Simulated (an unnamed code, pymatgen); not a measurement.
## Indexing a powder pattern

Radiation: neutrons of λ = 1.1545 Å. One phase. It contains Ta, Ti, Al and C.

The pattern is calculated, not measured: kinematic powder neutron diffraction, constant wavelength, bound coherent scattering lengths of natural elements, Lorentz factor 1/(sin² θ cos θ), nuclear scattering alone (pymatgen; isotropic B of 0.78 Å² (Ta), 0.83 Å² (Ti), 0.99 Å² (Al) and 1.4 Å² (C)). In this Laue class inequivalent planes fall at the same angle; a line is named by one strong member, which may differ between radiations. Listed are lines of intensity 2 or more between 2° and 50°, the first 20.

2θ in degrees (relative intensity): 4.780 (100), 9.567 (23), 14.372 (10), 19.202 (30), 24.067 (4.0), 25.118 (21), 25.583 (27), 26.934 (72), 28.977 (2.5), 29.057 (6.4), 31.810 (23), 33.941 (2.3), 35.065 (17), 38.716 (24), 38.972 (8.4), 42.689 (7.5), 44.249 (8.1), 44.534 (6.6), 45.380 (5.7), 46.763 (5.5)

Find the lattice, the cell and the symmetry.

The lines index on hexagonal axes, where 1/d² = 4(h² + hk + k²)/(3a²) + l²/c². Least squares over the listed lines gives 4/(3a²) = 0.141894 and 1/c² = 0.005218 Å⁻².

```
2θ (°)  1/d² obs  hkl  1/d² calc
 4.780   0.00522  001    0.00522
 9.567   0.02087  002    0.02087
14.372   0.04696  003    0.04696
19.202   0.08348  004    0.08348
24.067   0.13044  005    0.13044
25.118   0.14190  100    0.14189
25.583   0.14711  011    0.14711
26.934   0.16276  012    0.16276
28.977   0.18784  006    0.18784
29.057   0.18886  103    0.18885
31.810   0.22538  014    0.22538
33.941   0.25567  007    0.25567
35.065   0.27234  105    0.27234
38.716   0.32973  106    0.32973
38.972   0.33394  008    0.33394
42.689   0.39757  017    0.39756
44.249   0.42568  110    0.42568
44.534   0.43090  111    0.43090
45.380   0.44655  112    0.44655
46.763   0.47264  113    0.47264
```

Cell: a = 3.0654 Å, c = 13.8439 Å; volume 112.7 Å³.

In the true structure no condition holds for general hkl: the lattice is primitive. The space group sets no further condition on zones or rows. Absences alone leave P3, P-3, P312, P321, P3m1, P31m, P-31m, P-3m1, P6, P-6, P6/m, P622, P6mm, P-6m2, P-62m and P6/mmm; intensities must choose among them.

The lines alone don't give the cell's content. In the model, 1 formula unit of TaTi3Al2C2 fills the cell, 14.1 Å³ a site, density 5.93 g/cm³.

The structure behind the pattern is TaTi3Al2C2 in P3m1 (no. 156):

| site | atom | x | y | z |
| --- | --- | --- | --- | --- |
| 1a | Ta | 0 | 0 | 0.4118 |
| 1a | Ti | 0 | 0 | 0.0834 |
| 1c | Ti | 2/3 | 1/3 | 0.9172 |
| 1c | Ti | 2/3 | 1/3 | 0.5866 |
| 1c | Al | 2/3 | 1/3 | 0.2469 |
| 1a | Al | 0 | 0 | 0.7520 |
| 1b | C | 1/3 | 2/3 | 0.9999 |
| 1b | C | 1/3 | 2/3 | 0.5043 |

A made-up structure: cell and coordinates come from a PBE relaxation of a made-up starting structure.

What the underlying runs cost (TaTi3Al2C2), all on 4 threads of Arm Neoverse V2, shared host:

| program | run | level | atoms | k-mesh | cutoff | wall time |
| --- | --- | --- | --- | --- | --- | --- |
| pymatgen | neutron powder pattern | – | – | – | – | 1.8 s |
| unnamed code | cell relaxation | PBE | 8 | 10×10×2 | 420 eV | 16 s |

[Logs are printed without paths, hosts, clocks, repeated set-up lines and the standing remarks that a program may print on its own settings, such as how far it seeks lower states.]

[A formula made up here can match a known compound.]
